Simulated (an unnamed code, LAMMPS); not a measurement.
# Site preference of a vacancy of O in glassy 94B2O3-6CaO (mol %) (77 atoms), part 2 of 3

At which site of glassy 94B2O3-6CaO (mol %) (77 atoms) does a vacancy of O cost least, and what about the site decides it?

unnamed code; Kohn-Sham DFT, PBEsol, PAW (set soft_2), plane waves.

The cell: 30 B, 1 Ca and 46 O. The quench rate of 20 K/ps is many orders above laboratory rates. The starting topology of bonds comes from the classical model. Only the Γ point is sampled, in a cell whose shortest periodic width is 10 Å.

So far. Step 2 (Single point at the start): The r.m.s. force at the start is 0.99 eV/Å. Step 3 (Relaxation): The relaxation converged after 18 steps, 8.79 eV below its start, with a largest force component of 0.036 eV/Å.

## 4. Single point at the relaxed geometry

The electronic structure is read at the final geometry, in a run of its own.

File input.yaml:

```yaml
crystal:
  lattice:
    - [9.57667, 0.0, 0.0]
    - [0.0, 9.57667, 0.0]
    - [0.0, 0.0, 9.57667]
  atoms:
    - { symbol: B, position: [0.09625, 0.90169, 0.47175] }
    - { symbol: B, position: [0.09329, 0.71099, 0.93409] }
    - { symbol: B, position: [0.65436, 0.7032, 0.39624] }
    - { symbol: B, position: [0.50363, 0.80948, 0.20378] }
    - { symbol: B, position: [0.57322, 0.35656, 0.77609] }
    - { symbol: B, position: [0.06488, 0.3608, 0.83253] }
    [... 65 atom lines left out ...]
    - { symbol: O, position: [0.04675, 0.07232, 0.05278] }
    - { symbol: O, position: [0.95429, 0.64466, 0.00721] }
    - { symbol: O, position: [0.21406, 0.64901, 0.9935] }
    - { symbol: O, position: [0.95312, 0.59304, 0.39952] }
    - { symbol: O, position: [0.4119, 0.53761, 0.07613] }
    - { symbol: O, position: [0.76872, 0.07849, 0.13661] }
kpoints:
  mp_grid: { grid: [1, 1, 1] }
hamiltonian:
  xc: pbesol
scf:
  occupations: { method: fixed }
output:
  forces: true
  stress: true
  populations: true
  dos:
    method: { smearing: { sigma: 0.08 } }
    de: 0.1
    projected: { site_lists: { B: [B], Ca: [Ca], O: [O] } }
  eigenvalues: true
  write_density: true
  write_potential: true
  volumetric_format: npy
  elf: true
```

Launch:

```sh
$ dft run input.yaml --threads 4 --pin off --max-ram 8192MiB --backend cpu --events-out ev --progress --plain --runs-dir out
```

Numbers of over 12 decimals in the logs are rounded to 6 here.

Output:

```text
[...]
Crystal: 77 atoms, lattice volume = 878.301 Å³
Basis set: ecut = 420 eV, 17077 PW (Γ), exchange–correlation on 144×144×144 points (8 copies of the dense FFT grid, shifted against one another)
Bands: 265, of which v1, the nominal top of the filled ones, is band 188 counted from 1 (187 counted from 0)
Symmetry: 1 space group operations
[...]
k-points: 1
[...]
SCF iter   1: F=—  HF=-32238.493947 eV  |F-HF|=—  |Δ(HF+E_count)|=         —  Δρ=1.22e-2  dr2=1.04e0  ethr=1.77e-3  ⟨swp⟩=7.0  Hψ=948  notcnv=0  defer=72
[...]
SCF iter   9: F=-32238.227050 eV  HF=-32238.227050 eV  |F-HF|=6.10e-9  |Δ(HF+E_count)|=   7.03e-7  Δρ=3.69e-6  dr2=9.61e-8  ethr=2.66e-11  ⟨swp⟩=26.0  Hψ=2821  notcnv=0
SCF 1 converged in 9 iterations: F = -32238.227050 eV  dr2 = 9.61e-8
[...]
SCF converged after 9 iterations
Free energy (F): -32238.227050 eV
[...]
Internal energy: -32238.227050 eV  (E = F + TS)
E sigma→0 (E₀):  -32238.227050 eV
Fermi energy:    1.866228 eV
[...]
--- Forces (eV/Å), atoms counted from 1 ---
  atom   1  B     -0.00142123     0.01558160    -0.00829368
  atom   2  B      0.00209888    -0.01866149     0.01772789
  atom   3  B     -0.00988838    -0.00181856     0.00148207
  atom   4  B      0.01962661    -0.01149642     0.01138855
  atom   5  B     -0.01588865    -0.01429870    -0.01271129
  atom   6  B      0.00135016    -0.03471230     0.00572472
  atom   7  B     -0.00016460    -0.01336917    -0.00144953
  atom   8  B      0.01993490     0.00102098     0.00052522
  atom   9  B      0.02530953    -0.00048105     0.00117721
  atom  10  B      0.00377821     0.00296799    -0.00542106
  atom  11  B     -0.00675376    -0.01144062     0.00175105
  atom  12  B      0.00140108     0.00552053     0.01095815
  atom  13  B     -0.00783981    -0.00798506    -0.02511133
  atom  14  B      0.00361391    -0.00801651    -0.00970821
[...]
atom  76  O      0.02423130    -0.00228138     0.01100503
  atom  77  O      0.00470088     0.00941865     0.00104306
  max |Σ_I F_I| component: 8.62e-5 eV/Å
--- Stress (GPa, compression-positive) ---
       -0.716146      -0.171236      -0.438864
       -0.171225      -2.580503       0.376361
       -0.438864       0.376344      -0.901161
  P = ⅓ Tr σ = -1.3993 GPa (-13.993 kbar)
--- Band table (eV) ---
[...]
--- Löwdin populations: 77 sites ---
  site symbol       q [e]
     0      B      2.3452
     1      B      2.3933
     2      B      2.3288
[...]
76      O      6.3670
  spilling = 0.009563 (of n_electrons = 376.000000)
```

The job ended after 7 s (4 threads of AMD EPYC 7R13 (Zen 3), shared host; peak memory 1.2 GiB).

The run gave:

```yaml
free_energy: -32238.2271 eV
free_energy_per_atom: -418.6783 eV/atom
scf_cycles: 9
pressure: -1.399 GPa
r_m_s_force_component: 0.01009 eV/Å
longest_force: 0.04043 eV/Å
fermi_energy: 1.866 eV
spacing_of_highest_filled_and_lowest_empty_level: 4.987 eV
spilling_of_the_projection: 0.009563
```

Löwdin charges by element and coordination (they lack the spilled electrons, 0.047 e an atom on average):

```
element  coordination  atoms  mean charge (e)  spread   least    most
      B           all     30            0.649  0.0249   0.588   0.685
      B             3     28            0.652  0.0222   0.588   0.685
      B             4      2            0.602  0.0049   0.597   0.607
     Ca           all      1             1.80       0    1.80    1.80
      O           all     46           -0.384  0.0582  -0.716  -0.314
      O             2     39           -0.377  0.0565  -0.716  -0.338
      O             3      7           -0.425  0.0499  -0.481  -0.314
```

States in the cell by windows of 1 eV, zero at the Fermi level; the larger projections on atomic orbitals stand beside the total:

```
from (eV)  to (eV)  total   O p  B p
      -10       -9   18.0  12.9  1.4
       -9       -8   18.3  12.8  3.0
       -8       -7   30.3  20.7  7.8
       -7       -6   17.6  12.1  4.7
       -6       -5   12.7   8.6  3.5
       -5       -4   25.7  18.5  5.8
       -4       -3   32.8  26.4  4.6
       -3       -2   47.7  43.1  2.6
       -2       -1   48.3  46.1  1.0
       -1        0   20.4  19.6  0.4
        0        1    0.4   0.4  0.0
        1        4    0.0   0.0  0.0
        4        5    1.9   0.3  1.3
```

The curve was stored every 0.10 eV, coarse against its broadening of 0.08 eV, so these counts are rough.

With fixed occupations the program's Fermi level is the highest filled level; weight inside the gap is the broadening of levels at its edges.

Between -26 and -10 eV lie 102 more states.

The levels nearest the highest filled one (over half full), pooled over k-points and spins:

```
level less the highest filled one (eV)  occupation
                                -0.632           2
                                -0.604           2
                                -0.545           2
                                -0.460           2
                                -0.255           2
                                     0           2
                                  4.99           0
                                  5.12           0
                                  5.23           0
                                  5.37           0
                                  5.51           0
                                  5.57           0
```

Electrostatic potential energy in the ac plane at fractional y = 0.592, with atoms of B and Ca and O within 0.2 Å of it. With pseudopotentials it is smooth inside the atoms' cores, unlike the true potential.

Ten even steps from '_' (-38 eV) to '@' (9 eV), each cell a mean:
```
%%%%@@@@%%++++%%@@@@@@@@@@@@@@@@@@@@@@@@@@@@@@@@%%++++
@@@@@@@@@@@@@@@@@@@@@@@@@@@@@@@@@@@@@@@@@@@@@@@@@@@@@@
@@@@@@@@@@@@@@@@@@@@@@@@@@@@@@@@@@@@@@@@@@@@@@@@@@@@@@
@@%%%%@@@@@@@@@@@@@@@@@@@@@@@@@@@@@@@@@@@@@@@@@@@@@@@@
@@**==##@@@@@@@@@@@@@@@@@@@@@@@@@@@@@@@@@@@@@@%%%%@@@@
@@**++##%%%%%%@@@@@@@@@@@@@@@@@@@@@@@@@@@@%%######%%%%
%%@@%%%%****##%%@@@@@@@@@@@@%%####%%%%@@%%##==::::++%%
%%@@@@%%**++##%%@@@@@@@@@@##++....==%%%%%%++______::**
%%@@@@%%--__--%%@@@@@@@@@@##::____::##%%%%++______..**
%%@@@@##..____**@@@@@@@@@@%%==____--##%%%%**--....==##
@@@@@@%%--..--%%@@@@@@@@@@@@%%##==....**%%%%##****##%%
@@@@@@@@@@%%%%@@@@@@@@@@@@@@@@%%--____==%%@@%%%%%%%%@@
%%@@@@@@@@@@@@@@@@@@@@@@@@@@@@@@++....**@@@@@@@@%%****
==%%@@@@@@@@@@@@@@@@@@@@@@@@@@@@%%####%%@@@@@@@@==____
::##%%@@@@@@@@@@@@@@@@@@@@@@@@@@@@%%%%@@@@@@@@%%--____
**####%%@@@@@@@@@@@@@@@@@@@@@@@@@@@@%%@@@@@@@@@@##--::
%%##%%%%@@@@@@@@@@@@@@@@@@@@@@@@@@@@@@@@@@@@@@@@@@@@%%
@@%%%%@@@@@@@@@@@@@@@@@@@@@@@@@@@@@@@@@@@@@@@@@@@@@@@@
@@@@@@@@@@@@@@@@@@@@@@@@@@@@@@@@@@@@@@@@@@@@@@@@@@@@@@
@@@@@@@@@@@@@@@@@@@@@@@@@@@@@@@@@@@@@@%%%%@@@@@@@@@@@@
@@@@@@@@@@@@@@@@%%%%####%%@@@@@@@@@@##**##%%@@@@@@@@@@
%%@@@@@@@@@@@@%%**++--::**@@@@@@@@%%==..--##%%@@@@%%%%
##@@@@@@@@%%%%%%**==----**@@@@@@@@%%==..--##%%%%%%++++
**%%@@@@%%++==########%%@@@@@@@@@@@@%%####%%%%%%**::::
```
Columns run along a (9.6 Å; values clipped at the 3rd and 97th percentile), rows up along c (9.6 Å). Atoms in or near the plane, at fractional coordinates: B at (0.58, 0.63), Ca at (0.87, 0.65), O at (0.65, 0.51), O at (0.20, 0.59), O at (0.95, 0.40).

ELF in the ac plane at fractional y = 0.592, with atoms of B and Ca and O within 0.2 Å of it. It is the smooth field of the valence electrons, not physical close to the nuclei.

Ten even steps from '0' (0.00) to '9' (0.86), each cell a mean:
```
620389984124530014665214799
200148974000100000111113676
023102331000000000000001210
588730000000000000000000001
999973100000100012100000004
899864210003421134200013312
365433430026753245310279961
011268861026875224200599994
002798983015785002210699995
015985895002453258751399983
004898985000113798895124310
400478873000003796798200245
840013331000002698896104899
962000000000000268862017977
984100000000010013420017965
863210000000232111100015898
333210000000123210000002554
245420000000001000000000001
577630000010000000011000001
578620002344310000255200002
244200124787751003798510011
210014434899972016899610255
720168853799982027988611589
830389973378861026887413799
```
Columns run along a (9.6 Å), rows up along c (9.6 Å). Atoms in or near the plane, at fractional coordinates: B at (0.58, 0.63), Ca at (0.87, 0.65), O at (0.65, 0.51), O at (0.20, 0.59), O at (0.95, 0.40).

Filled and empty levels are parted by 4.99 eV (at Γ alone); a semilocal functional tends to put such gaps too low. In a disordered cell it changes from sample to sample, and tail or defect levels can set it. Mean Löwdin charges: B +0.65, Ca +1.80, O -0.38 e (they miss 0.96 % of the electrons, so they add up to more than the cell's charge). The largest share in the top eV of filled states is O p (97 % of the projected weight), and in the lowest eV of empty states B p (72 % of the projected weight).

## 5. Vacancy of O, site O72

The site has 2 bonded neighbours (B2) at 1.35 Å on average, by cutoffs that count no bonds between two metal atoms or like ions. The change is made in the relaxed cell and the atoms are relaxed again, with spin allowed.

File input.yaml:

```yaml
crystal:
  lattice:
    - [9.57667, 0.0, 0.0]
    - [0.0, 9.57667, 0.0]
    - [0.0, 0.0, 9.57667]
  atoms:
    [... atom lines 1 to 68 left out ...]
    - { symbol: O, position: [0.56896, 0.2865, 0.50582] }
    - { symbol: O, position: [0.53618, 0.72449, 0.31949] }
    - { symbol: O, position: [0.57823, 0.92894, 0.18432] }
    - { symbol: O, position: [0.95429, 0.64466, 0.00721] }
    - { symbol: O, position: [0.21406, 0.64901, 0.9935] }
    - { symbol: O, position: [0.95312, 0.59304, 0.39952] }
    - { symbol: O, position: [0.4119, 0.53761, 0.07613] }
    [... atom lines 76 to 76 left out ...]
magnetization:
  spin_polarized: true
kpoints:
  mp_grid: { grid: [1, 1, 1] }
hamiltonian:
  xc: pbesol
scf:
  occupations: { method: fermi_dirac, width: 0.025 }
  lower_state_search: "off"
output:
  forces: true
  eigenvalues: true
relax:
  f_tol: 0.05
  max_steps: 90
```

Output:

```text
[...]
Crystal: 76 atoms, lattice volume = 878.301 Å³
Basis set: ecut = 420 eV, 17077 PW (Γ), exchange–correlation on 144×144×144 points (8 copies of the dense FFT grid, shifted against one another)
Bands: 262, of which v1, the nominal top of the filled ones, is band 185 counted from 1 (184 counted from 0)
Symmetry: 1 space group operations
[...]
k-points: 1
[...]
Starting moments: Σ|m| = 1.2 μB on 2 of 76 sites
[...]
SCF iter   1: F=—  HF=-31705.914277 eV  |F-HF|=—  |Δ(HF+E_count)|=         —  Δρ=5.78e-2 (↑5.78e-2 ↓5.76e-2)  dr2=1.56e2  dr2_m=1.13e-1  M=0.001 μB ∫|m|=0.283 μB  β_m=0.30  ethr=3.10e-3  ⟨swp⟩=10.0  Hψ=2582  notcnv=0  defer=103
[...]
spin=Collinear: Resta preconditioning applied to the charge; magnetization (m = ρ↑ − ρ↓) channel mixes plain (no charge-response kernel on spin).
SCF iter   2: F=—  HF=-31681.337662 eV  |F-HF|=—  |Δ(HF+E_count)|=    2.46e1  Δρ=2.96e-2 (↑2.88e-2 ↓2.96e-2)  dr2=2.82e1  dr2_m=5.65e-2  M=0.000 μB ∫|m|=0.210 μB  β_m=0.30  ethr=3.10e-3  ⟨swp⟩=4.5  Hψ=1030  notcnv=0  defer=133
SCF iter   3: F=—  HF=-31675.021349 eV  |F-HF|=—  |Δ(HF+E_count)|=    6.32e0  Δρ=1.75e-2 (↑1.69e-2 ↓1.75e-2)  dr2=8.50e0  dr2_m=2.93e-2  M=0.000 μB ∫|m|=0.163 μB  β_m=0.30  ethr=3.10e-3  ⟨swp⟩=3.0  Hψ=866  notcnv=0  defer=141
[...]
SCF iter   7: F=—  HF=-31672.711814 eV  |F-HF|=—  |Δ(HF+E_count)|=   3.73e-2  Δρ=7.41e-4 (↑6.36e-4 ↓7.41e-4)  dr2=5.71e-3  dr2_m=2.63e-3  M=0.000 μB ∫|m|=0.058 μB  β_m=0.30  ethr=9.73e-6  ⟨swp⟩=3.0  Hψ=742  notcnv=0  defer=139
[...]
spin-set hold released at iteration 7 (site moments contracting): the magnetisation degrees of freedom join the quasi-Newton model from the next iteration; the mixer history was flushed
SCF iter   8: F=—  HF=-31672.716570 eV  |F-HF|=—  |Δ(HF+E_count)|=   4.76e-3  Δρ=5.45e-4 (↑4.85e-4 ↓5.45e-4)  dr2=3.21e-3  dr2_m=1.53e-3  M=0.000 μB ∫|m|=0.045 μB  β_m=0.65  ethr=1.54e-6  ⟨swp⟩=2.0  Hψ=503  notcnv=0  defer=139
[...]
SCF iter  12: F=-31672.725869 eV  HF=-31672.725868 eV  |F-HF|=3.38e-7  |Δ(HF+E_count)|=   1.32e-5  Δρ=1.01e-5 (↑8.93e-6 ↓1.01e-5)  dr2=2.44e-6  dr2_m=1.63e-7  M=0.000 μB ∫|m|=0.001 μB  ethr=2.55e-9  ⟨swp⟩=4.0  Hψ=1836  notcnv=0
WARN: the starting moments were not kept: the SCF closed with an absolute magnetisation of 5.4e-4 μB, where they sum to 1.2 μB in size (2 sites). That is at most 0.1 of that sum. Measured as dr2_m measures the in/out step, that magnetisation stands 3.4e-8 eV from none, [...]
SCF 1 converged in 12 iterations: F = -31672.725869 eV  dr2 = 2.44e-6
[...]
relax step   1: F+E_penalty+E_count = -31672.72586865 eV  Δ(F+E_penalty+E_count) = +0.000e0 eV  max|allowed force component| = 1.472e0 eV/Å  Δτ_max = 0.0000 Å  (12 SCF iters, dr2 threshold 6.25e-5 eV, accepted)
[... from here on, the SCF cycles and remarks between the steps are left out ...]
relax step   2: F+E_penalty+E_count = -31673.50797045 eV  Δ(F+E_penalty+E_count) = -7.821e-1 eV  max|allowed force component| = 1.449e0 eV/Å  Δτ_max = 0.1945 Å  (6 SCF iters, dr2 threshold 1.00e-4 eV, accepted)
relax step   3: F+E_penalty+E_count = -31674.09892861 eV  Δ(F+E_penalty+E_count) = -5.910e-1 eV  max|allowed force component| = 4.649e-1 eV/Å  Δτ_max = 0.1946 Å  (6 SCF iters, dr2 threshold 1.00e-4 eV, accepted)
relax step   4: F+E_penalty+E_count = -31674.31484721 eV  Δ(F+E_penalty+E_count) = -2.159e-1 eV  max|allowed force component| = 2.215e0 eV/Å  Δτ_max = 0.1948 Å  (7 SCF iters, dr2 threshold 2.23e-5 eV, accepted)
relax step   5: F+E_penalty+E_count = -31674.51625967 eV  Δ(F+E_penalty+E_count) = -2.014e-1 eV  max|allowed force component| = 4.132e-1 eV/Å  Δτ_max = 0.1058 Å  (6 SCF iters, dr2 threshold 1.00e-4 eV, accepted)
relax step   6: F+E_penalty+E_count = -31674.57008725 eV  Δ(F+E_penalty+E_count) = -5.383e-2 eV  max|allowed force component| = 2.351e-1 eV/Å  Δτ_max = 0.0468 Å  (6 SCF iters, dr2 threshold 1.07e-5 eV, accepted)
relax step   7: F+E_penalty+E_count = -31674.38107570 eV  Δ(F+E_penalty+E_count) = +1.890e-1 eV  max|allowed force component| = 8.757e-1 eV/Å  Δτ_max = 0.1930 Å  (8 SCF iters, dr2 threshold 3.46e-6 eV, rejected (line search))
relax step   8: F+E_penalty+E_count = -31674.63297588 eV  Δ(F+E_penalty+E_count) = -6.289e-2 eV  max|allowed force component| = 1.478e-1 eV/Å  Δτ_max = 0.0937 Å  (10 SCF iters, accepted)
relax step   9: F+E_penalty+E_count = -31674.65034500 eV  Δ(F+E_penalty+E_count) = -1.737e-2 eV  max|allowed force component| = 2.727e-1 eV/Å  Δτ_max = 0.1000 Å  (7 SCF iters, dr2 threshold 7.08e-6 eV, accepted)
relax step  10: F+E_penalty+E_count = -31674.66348075 eV  Δ(F+E_penalty+E_count) = -1.314e-2 eV  max|allowed force component| = 8.554e-2 eV/Å  Δτ_max = 0.0254 Å  (5 SCF iters, dr2 threshold 2.94e-5 eV, accepted)
relax step  11: F+E_penalty+E_count = -31674.66568845 eV  Δ(F+E_penalty+E_count) = -2.208e-3 eV  max|allowed force component| = 1.021e-1 eV/Å  Δτ_max = 0.0192 Å  (8 SCF iters, accepted)
relax step  12: F+E_penalty+E_count = -31674.66566447 eV  Δ(F+E_penalty+E_count) = +2.397e-5 eV  max|allowed force component| = 1.388e-1 eV/Å  Δτ_max = 0.0194 Å  (8 SCF iters, rejected (line search))
relax step  13: F+E_penalty+E_count = -31674.67001200 eV  Δ(F+E_penalty+E_count) = -4.324e-3 eV  max|allowed force component| = 3.448e-2 eV/Å  Δτ_max = 0.0094 Å  (8 SCF iters, accepted)
SCF converged after 8 iterations
Magnetization: 0.0000 μB (185.0000 up, 185.0000 down)
Absolute magnetization: 0.0000 μB (∫|ρ↑−ρ↓|, with the PAW one-centre terms)
[...]
Per-site moments (μB) at R_I (Å): [(5.475232156633344e-10, 0.560459), (6.855921441065192e-10, 0.578315), (1.0418974449607377e-10, 0.562726), (-9.52316165097518e-10, 0.562521), (1.1468129352513426e-9, 0.560785), [...]
Free energy (F): -31674.670012 eV
[...]
Internal energy: -31674.670012 eV  (E = F + TS)
E sigma→0 (E₀):  -31674.670012 eV
Fermi energy:    4.471552 eV
[...]
Σ components = -31674.670012   (vs F -31674.670012, Δ=0.00e0)
--- Forces (eV/Å), atoms counted from 1 ---
  atom   1  B     -0.00745493    -0.00002139     0.00658839
  atom   2  B      0.00804218    -0.00404052     0.01618262
  atom   3  B      0.00072103    -0.00041490    -0.00954158
  atom   4  B     -0.00208435     0.00181239     0.00357985
[...]
atom  76  O     -0.00117478    -0.01370084     0.00055723
  max |Σ_I F_I| component: 6.24e-5 eV/Å
--- Band table (eV) ---
[...]
--- Relaxed structure (13 steps of the walk, 11 accepted, 0 SCFs on fresh bases) ---
  F+E_penalty+E_count = -31674.67001200 eV   max|allowed force component| = 3.448e-2 eV/Å
  atoms:
    - { symbol: B, position: [0.097130, 0.918533, 0.507287] }
    - { symbol: B, position: [0.084213, 0.718035, 0.940363] }
    - { symbol: B, position: [0.659035, 0.704298, 0.393091] }
    - { symbol: B, position: [0.504124, 0.808837, 0.203385] }
[...]
- { symbol: O, position: [0.760267, 0.081773, 0.120086] }
```

Wall time 1.9 min (4 threads); peak memory 1.7 GiB; 7.4 min of CPU time.

The program notes that starting moments were not kept.

The relaxation converged after 13 steps, 1.94 eV below its start, with a largest force component of 0.034 eV/Å.

The surroundings of the place of the removed atom, after relaxation: 10 atoms, nearest first, with positions taken from that point. Atoms keep their numbers of the cell before the removal, where the removed atom was number 72.

```
atom      x      y      z  distance (Å)  bonds
 B16   0.25   0.22   0.74          0.81      3
  B9   0.04  -0.69  -0.77          1.03      3
 O53  -0.69   0.53   1.70          1.91      2
 O54  -0.27   0.05  -1.92          1.94      2
 O63   1.49   0.69   1.15          2.00      2
 O62   0.19  -2.02  -0.86          2.20      2
  B7  -2.06   0.55   1.72          2.74      3
 O77  -2.74   0.09   0.64          2.82      2
 B19   2.41   1.50   0.55          2.89      3
 O51   2.53   1.53  -0.81          3.07      2
```

The column of bonds counts only the pairs O-B within 1.83 Å, O-Ca within 2.93 Å, B-B within 1.90 Å; other neighbours, such as metal atoms beside each other in a compound, aren't counted, and periodic images can show an atom twice.

The largest move is 0.60 Å, by B16.

## 6. Vacancy of O, site O49

The site has 3 bonded neighbours (CaB2) at 1.80 Å on average. 

Input and log are left out; they have the form of those shown for this kind of step.

Wall time 4.1 min (4 threads of AMD EPYC 7R13 (Zen 3), shared host); peak memory 1.7 GiB; 16 min of CPU time.

The relaxation converged after 27 steps, 0.829 eV below its start, with a largest force component of 0.025 eV/Å.

The surroundings of the place of the removed atom, after relaxation: 12 atoms, nearest first, with positions taken from that point. Atoms keep their numbers of the cell before the removal, where the removed atom was number 49.

```
atom      x      y      z  distance (Å)  bonds
 B18  -0.59   0.64  -0.73          1.14      2
  B5  -0.76  -1.04   0.30          1.33      2
 O34   0.20   1.07  -1.84          2.13      3
 O56  -1.54   1.53  -0.33          2.19      2
 O35   0.04  -2.11   0.72          2.23      2
 O43  -2.10  -1.12   0.57          2.45      2
 O64   1.61  -1.26  -1.47          2.52      3
Ca31   2.26   1.03  -0.50          2.54      6
 O69  -0.60  -1.66  -2.21          2.83      2
 O44   2.88  -1.01   0.49          3.09      3
 B29   0.75  -1.93  -2.38          3.16      3
 B23   2.52  -1.82  -0.59          3.16      3
```

The column of bonds counts only the pairs O-B within 1.83 Å, O-Ca within 2.83 Å; other neighbours, such as metal atoms beside each other in a compound, aren't counted, and periodic images can show an atom twice.

The largest move is 0.97 Å, by O55.

(Part 2 of 3 ends here.)

[Logs are printed without paths, hosts, clocks, repeated set-up lines and the standing remarks that a program may print on its own settings, such as how far it seeks lower states.]

[Hosts, paths, dates, database ids (printed as entryN), source tags and the programs' standing remarks are cut or masked in the printed files.]
